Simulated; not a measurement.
Entries from a set of simulations; values are calculated unless marked as measured.

### Stack of F-GaN-H chair under Sc2CO2 MXene, shifted by a third of the diagonal in a perpendicular field

The cell holds 9 atoms: 1 H, 1 N, 1 Ga, 1 F, 2 O, 2 Sc and 1 C. Cell: a = 3.230 Å, b = 3.230 Å, c = 28.729 Å, α = 90.0°, β = 90.0°, γ = 120.0°. Regions: layer 1: F-GaN-H chair, 4 atoms (1 H, 1 N, 1 Ga and 1 F); layer 2: Sc2CO2 MXene, 5 atoms (2 O, 2 Sc and 1 C). Vacuum lies along c.

```
method                                        : plane-wave DFT, PBE-D3(BJ), built-in PAW (and 2 further levels or steps)
program                                       : unnamed code
settings of one run                           : cutoff 420 eV, 18×18×1 k-mesh, smearing width 0.05 eV, 2 layers
cost                                          : 11 runs, 22 min in all on 4 threads of Arm Neoverse N1, shared host (the runs of this entry)
notes                                         : The program’s warnings: vacuum below Fermi and xc potential rough in thin density. There is no gap over 0.03 eV, with or without the field. The main runs have no spin polarisation; a magnetic state could lie lower and would change these results. Spin-orbit coupling is left out. The MXene’s terminations sit over the metal atoms of its far layer; the site over carbon or nitrogen, which some compounds prefer, was not run.
gap without field                             : none
work function, upper face                     : 6.41 eV
step between the vacuum levels                : 4.65 eV
equivalent conductor thickness, atoms held    : 13.7 Å
equivalent conductor thickness, atoms relaxed : 14.2 Å
```

The induced dipole equals that of a perfect conductor 13.73 Å thick, while the outer atoms lie 10.73 Å apart. The two faces differ: the vacuum level above lies 4.65 eV higher than the one below.

[Logs are printed without paths, hosts, clocks, repeated set-up lines and the standing remarks that a program may print on its own settings, such as how far it seeks lower states.]

[Hosts, paths, dates, database ids (printed as entryN), source tags and the programs' standing remarks are cut or masked in the printed files.]

[Maps of the electrostatic potential energy from the program leave out the sawtooth potential of an applied field or a dipole correction, so their vacuum need not be flat; planar profiles and work functions include it.]
